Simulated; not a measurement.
# SnC (honeycomb multilayer): the gap up the ladder of methods, part 2 of 2

What gap does each level of theory give for SnC (honeycomb multilayer), and in what time?

Density functionals, hybrids and G0W0, plane waves, PAW. Known limits of the many-body steps: finite bands, screening cutoff and k mesh; no spin-orbit coupling in G0W0; screening cutoff under 40 eV in some runs.

So far. Step 3 (PBEsol+SOC on the 6×6×1 mesh): Over mesh and listed points the gap is 0.847 eV, from k = (0.200, 0.200, 0.000) to k = Γ. The least direct gap found is 1.274 eV, at k = Γ. On the 6×6×1 mesh alone the same run gives 0.889 eV, so that mesh misses an edge of PBEsol+SOC: 0.889 − 0.847 = +0.042 eV. PBEsol+SOC against PBEsol: 0.847 − 0.843 = +0.004 eV, with the same mesh, set of files (read in its fully relativistic form for the spin-orbit run) and cutoff, and both edges at the same k points.

**5. G0W0@PBEsol, 6×6×1 mesh, 393 empty bands, screening to 65 eV, PAW set soft_1 files**

G0W0 replaces the xc potential by a self-energy built once from the orbitals of the start. Levels are corrected in the window of bands that the input names, at points of the mesh.

This step: G0W0 on PBEsol, plane waves, PAW; PAW set soft_1.

input.yaml

```yaml
crystal:
  lattice:
    - [3.6860848955, 0.0, 0.0]
    - [-1.8430424477, 3.19224316, 0.0]
    - [0.0, 0.0, 28.1]
  atoms:
    - { symbol: Sn, position: [0.3333333333, 0.6666666667, 0.4568377378] }
    - { symbol: C, position: [0.6666666667, 0.3333333333, 0.4578987507] }
    - { symbol: Sn, position: [0.6666666667, 0.3333333333, 0.5431622622] }
    - { symbol: C, position: [0.3333333333, 0.6666666667, 0.5421012493] }
  periodic: [true, true, false]
kpoints:
  mp_grid: { grid: [6, 6, 1] }
hamiltonian:
  xc: pbesol
  pseudopotentials: { kind: paw, paw: { folder: soft_1 }, xc_functional: pbe }
scf:
  occupations: { method: fixed }
  convergence: { dr2_threshold: 1.0e-10 }
gw:
  n_empty_bands: 393
  ecut_chi: 65.0
  qp_bands: [v2, c2]
  qp_kpoints: band_edges
  screening: { model: contour_deformation }
```

On the command line:

```sh
> dft run input.yaml --threads 4 --pin off --max-ram 17510MiB --backend cpu --events-out ev --progress --plain --runs-dir out
```

Numbers of over 12 decimals in the logs are rounded to 6 here.

What it wrote:

```text
[...]
Crystal: 4 atoms, lattice volume = 330.649 Å³
Basis set: ecut = 420 eV, 6477 PW (Γ)
Bands: 22, of which v1, the nominal top of the filled ones, is band 18 counted from 1 (17 counted from 0)
Symmetry: 12 space group operations
[...]
k-points: 7 of 36
[...]
1    20     -1.5174    -9.2730    -3.9168   -13.9056  0.7206    -0.7602    -0.8016  root
[...]
6    17     -5.3941   -16.0757     1.9848   -13.8433  0.6820    -5.6455    -5.6416  root
     6    18     -5.3941   -16.0757     1.9848   -13.8433  0.6820    -5.6455    -5.6416  root
     6    19     -0.9104    -8.2385    -3.8997   -12.7221  0.6938    -0.3021    -0.3265  root
     6    20     -0.9104    -8.2385    -3.8997   -12.7221  0.6938    -0.3021    -0.3265  root
[key lines of the parts left out:]
SCF converged after 12 iterations
Free energy (F): -12388.150650 eV
Fermi energy:    -4.256573 eV
```

Wall time 2 min (4 threads of Arm Neoverse V1, shared host); peak memory 2.3 GiB.

Numbers from this step:

```
bands summed                                    : 411
plane waves in the screening matrix             : 427
G0W0 gap over the corrected points              : 1.708 eV
k of the valence top                            : 0.1667, 0.1667, 0
k of the conduction bottom                      : 0, 0, 0
starting gap on the mesh                        : 0.8847 eV
Z at the valence top                            : 0.7002
Z at the conduction bottom                      : 0.7250
least direct G0W0 gap over the corrected points : 2.074 eV
```

Over all 7 irreducible mesh points the G0W0 gap is 1.708 eV, from k = (0.167, 0.167, 0.000) to k = Γ. The PBEsol gap of this run on the mesh is 0.885 eV. The two states that bound the G0W0 gap lie that far apart at the start, so the correction of the gap is 1.708 − 0.885 = +0.823 eV.

**6. Gap and time by level**

Each gap is the least one over the points named; times are wall times on shared hosts, not benchmarks. A G0W0 time includes the run's own self-consistent start. Runs with listed points see these and the mesh alone, so an edge that moves elsewhere is missed. Rows marked * are further runs, not shown as steps, whose inputs differ from the G0W0 step on the same start in the columns given; solver thresholds can differ too.

```tsv
level	mesh	files, cutoff	bands summed, screening	points	gap (eV)	valence top	conduction bottom	least direct gap (eV)	time
PBEsol	6×6×1	soft_1 PAW, 420 eV	-	mesh and path	0.843	(0.200, 0.200, 0.000)	Γ	1.304	3 s
PBEsol+SOC	6×6×1	soft_1 PAW, 420 eV	-	mesh and listed points	0.847	(0.200, 0.200, 0.000)	Γ	1.274	12 s
HSE06	6×6×1	soft_1 PAW, 420 eV	-	mesh and listed points	1.683	(0.200, 0.200, 0.000)	Γ	2.134	74 s
G0W0@PBEsol*	6×6×1	soft_1 PAW, 420 eV	180, 36 eV	all 7 irreducible mesh points	1.549	(0.167, 0.167, 0.000)	Γ	1.836	29 s
G0W0@PBEsol	6×6×1	soft_1 PAW, 420 eV	411, 65 eV	all 7 irreducible mesh points	1.708	(0.167, 0.167, 0.000)	Γ	2.074	2 min
```

**7. Results**

| Item | Value |
| --- | --- |
| PBEsol, over mesh and path | 0.843 eV |
| PBEsol+SOC, over mesh and listed points | 0.847 eV |
| HSE06, over mesh and listed points | 1.683 eV |
| G0W0@PBEsol (411 bands, 6×6×1), over all 7 irreducible mesh points | 1.708 eV |
| known limits | finite bands, screening cutoff and k mesh; no spin-orbit coupling in G0W0; screening cutoff under 40 eV in some runs |

What this shows: The rows run from 0.843 eV (PBEsol) to 1.708 eV (G0W0@PBEsol (411 bands, 6×6×1)). They differ in bands and screening cutoff of G0W0 and the points over which the gap was sought as well as in level, so only pairs that share these are like for like. PBEsol+SOC against PBEsol: 0.847 − 0.843 = +0.004 eV, with the same mesh, set of files (read in its fully relativistic form for the spin-orbit run) and cutoff, and both edges at the same k points. The spin-orbit run sees mesh and listed points alone, so its gap is an upper bound: the coupling can move an edge off these points, and the change over the zone, its sign included where it is small, is not known. HSE06 against PBEsol: 1.683 − 0.843 = +0.840 eV, with the same mesh, files and cutoff, and both edges at the same k points. G0W0@PBEsol (411 bands, 6×6×1) moves the gap of its own start on the mesh by 1.708 − 0.885 = +0.823 eV, between the same two levels. Over mesh and path, PBEsol puts the valence top at k = (0.200, 0.200, 0.000), where no G0W0 correction was computed. The G0W0 gap over the whole zone is therefore not known from this run; at its settings it can only be equal to or under the 1.708 eV found, and no correction is carried over from another point. For the start itself the gap is 0.843 eV over mesh and path and 0.885 eV on the mesh of the G0W0 run. What spin-orbit coupling does to the G0W0 levels was not computed, so no sum with the G0W0 gap is formed. For G0W0@PBEsol: from 180 bands and 36 eV to 411 bands and 65 eV the gap moves by 1.708 − 1.549 = +0.159 eV; bands and screening cutoff rise together, so their parts are not told apart. Two runs can't test a law of convergence, so the limit is not known. The G0W0 runs are scalar-relativistic. No pair of G0W0 runs that differ in the mesh alone is shown (6×6×1 is a supercell whose nearest images lie 22 Å apart), so the error from the mesh is not known here. G0W0 is shown with one set of atomic data (soft_1 PAW), so the error from the files is not known here. A screening cutoff under 40 eV is crude: G0W0@PBEsol with 180 bands at 36 eV. Here neighbouring layers have come within bonding distance, so this is no stack of separate sheets.

[Paths, hosts, dates, memory and timing lines, banners, echoed tables and standing remarks are left out of the program output.]

[Logs are printed without paths, hosts, clocks, repeated set-up lines and the standing remarks that a program may print on its own settings, such as how far it seeks lower states.]

[Runs of the session that timed out or met a known fault of the program may be left out.]

[Cells called generated may have been cut or substituted from an entry of the Crystallography Open Database or the Materials Project.]

[Hosts, paths, dates, database ids (printed as entryN), source tags and the programs' standing remarks are cut or masked in the printed files.]
